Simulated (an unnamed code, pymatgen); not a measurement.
## Diffraction from Li2As2Ru with Ru on site 1 exchanged with Li on site 3

```cif
data_sample
_cell_length_a 3.98864
_cell_length_b 3.98864
_cell_length_c 5.93875
_cell_angle_alpha 90.0000
_cell_angle_beta 90.0000
_cell_angle_gamma 120.0000
_space_group_name_H-M_alt 'P-3m1'
_space_group_IT_number 164
loop_
_space_group_symop_operation_xyz
  'x,y,z'
  '-x,-y,-z'
  '-y,x-y,z'
  'y,-x+y,-z'
  '-x+y,-x,z'
  'x-y,x,-z'
  'y,x,-z'
  '-y,-x,z'
  'x-y,-y,-z'
  '-x+y,y,z'
  '-x,-x+y,-z'
  'x,x-y,z'
loop_
_atom_site_label
_atom_site_type_symbol
_atom_site_fract_x
_atom_site_fract_y
_atom_site_fract_z
_atom_site_occupancy
  Ru1 Ru 0.000000 0.000000 0.000000 1
  As1 As 0.333333 0.666667 0.18946 1
  Li1 Li 0.333333 0.666667 0.65457 1
```

A made-up structure: cell and coordinates come from a PBE relaxation of a made-up starting structure.

The pattern is calculated, not measured: kinematic powder X-ray diffraction, neutral independent atoms without anomalous dispersion, Lorentz-polarisation factor of an unpolarised beam without monochromator (pymatgen; no thermal factor). In this Laue class inequivalent planes fall at the same angle; a line is named by one strong member, which may differ between radiations.

Radiation: X-rays of λ = 0.8266 Å; lines of intensity 0.1 or more. Sites are counted in the order of the table. The series: Ru on site 1 exchanged with Li on site 3. At x = 0.2 the mixed sites hold 0.8 Ru, 0.2 Li (multiplicity 1); 0.9 Li, 0.1 Ru (multiplicity 2), and the other members scale with x.

Line positions don't change along the series; relative intensities do.

```csv
2θ (°),hkl,x = 0,0.02,0.08,0.1,0.2
7.98,001,100.0,100.0,98.5,97.2,80.5
13.74,100,1.5,1.2,0.3,0.2,0.3
15.91,011,96.5,97.6,100.0,100.0,89.6
16.00,002,0.1,0.2,0.5,0.7,1.6
21.15,012,83.3,86.3,94.9,97.3,100.0
23.92,110,59.1,61.5,68.7,70.7,74.0
24.10,003,0.2,0.2,0.2,0.2,0.3
25.25,111,33.7,33.7,33.2,32.8,27.1
27.69,200,0.2,0.2,<0.1,<0.1,<0.1
27.85,103,33.6,34.0,34.6,34.6,30.8
28.86,201,18.8,19.0,19.5,19.5,17.5
28.91,112,0.2,0.2,0.6,0.8,1.9
32.14,202,24.8,25.7,28.3,29.0,29.8
32.33,004,1.2,1.2,1.0,1.0,0.7
34.22,113,0.5,0.5,0.5,0.6,0.6
35.28,104,15.5,16.2,18.2,18.8,20.0
36.91,210,0.2,0.1,<0.1,<0.1,<0.1
37.03,023,13.9,14.0,14.3,14.3,12.7
37.83,121,16.1,16.3,16.7,16.8,15.0
40.46,122,23.5,24.3,26.7,27.4,28.2
40.61,114,3.4,3.3,3.0,2.9,1.9
40.73,005,3.3,3.4,3.5,3.6,3.4
42.07,300,10.2,10.7,11.9,12.3,12.8
42.89,301,6.4,6.4,6.3,6.2,5.2
43.07,024,7.9,8.3,9.3,9.6,10.2
43.18,105,0.6,0.5,0.4,0.4,0.2
44.57,213,14.9,15.0,15.3,15.3,13.6
45.29,302,<0.1,<0.1,0.1,0.2,0.5
47.78,115,11.3,11.5,12.2,12.3,11.7
48.97,220,6.0,6.2,6.9,7.2,7.5
49.07,303,0.1,0.1,0.2,0.2,0.2
49.36,006,1.2,1.3,1.4,1.4,1.5
49.70,221,3.8,3.8,3.8,3.7,3.1
49.87,214,9.4,9.8,11.0,11.4,12.1
49.96,025,0.3,0.3,0.2,0.2,<0.1
```

Among lines that reach an intensity of 2 and stay in both lists, at x = 0.2 104 rises most in proportion (15.5 to 20.0) and 114 falls most (3.4 to 1.9). Each list is scaled to its own strongest line, so a change of that line moves all others; ratios of lines are what counts.

The contrast between Ru and Li is 41 electrons for X-rays and 8.93 fm for neutrons (7.03 and -1.9 fm).

The same ends with neutrons of λ = 2.0775 Å (no thermal factor), 2θ from 0° to 90°, the lines of either list (24 at most); a dash means under 0.1:

```
2θ (°)  hkl  x = 0    0.2
 20.15  001   65.6   53.3
 35.00  100    1.9      -
 40.72  011  100.0  100.0
 40.95  002    0.1    1.4
 54.94  012   46.5   53.0
 62.78  110   34.8   44.0
 63.30  003    3.2    4.1
 66.66  111   47.0   38.2
 73.94  200    0.6      -
 74.43  103   48.8   43.8
 77.56  201   37.1   37.1
 77.72  112    0.2    3.1
 88.18  202   25.2   28.8
 88.80  004    3.1    2.0
```

Measured cost of this study's runs, whether or not they are used above (Li2As2Ru), all on 4 threads of Arm Neoverse V2, shared host:

| program | run | level | atoms | k-mesh | cutoff | runs | wall time |
| --- | --- | --- | --- | --- | --- | --- | --- |
| pymatgen | X-ray powder pattern | – | – | – | – | 5 | 1.1 s each |
| pymatgen | neutron powder pattern | – | – | – | – | 1 | 1.1 s |
| unnamed code | cell relaxation | PBE | 5 | 9×9×5 | 420 eV | 1 | 14 s |

[Logs are printed without paths, hosts, clocks, repeated set-up lines and the standing remarks that a program may print on its own settings, such as how far it seeks lower states.]

[A formula made up here can match a known compound.]
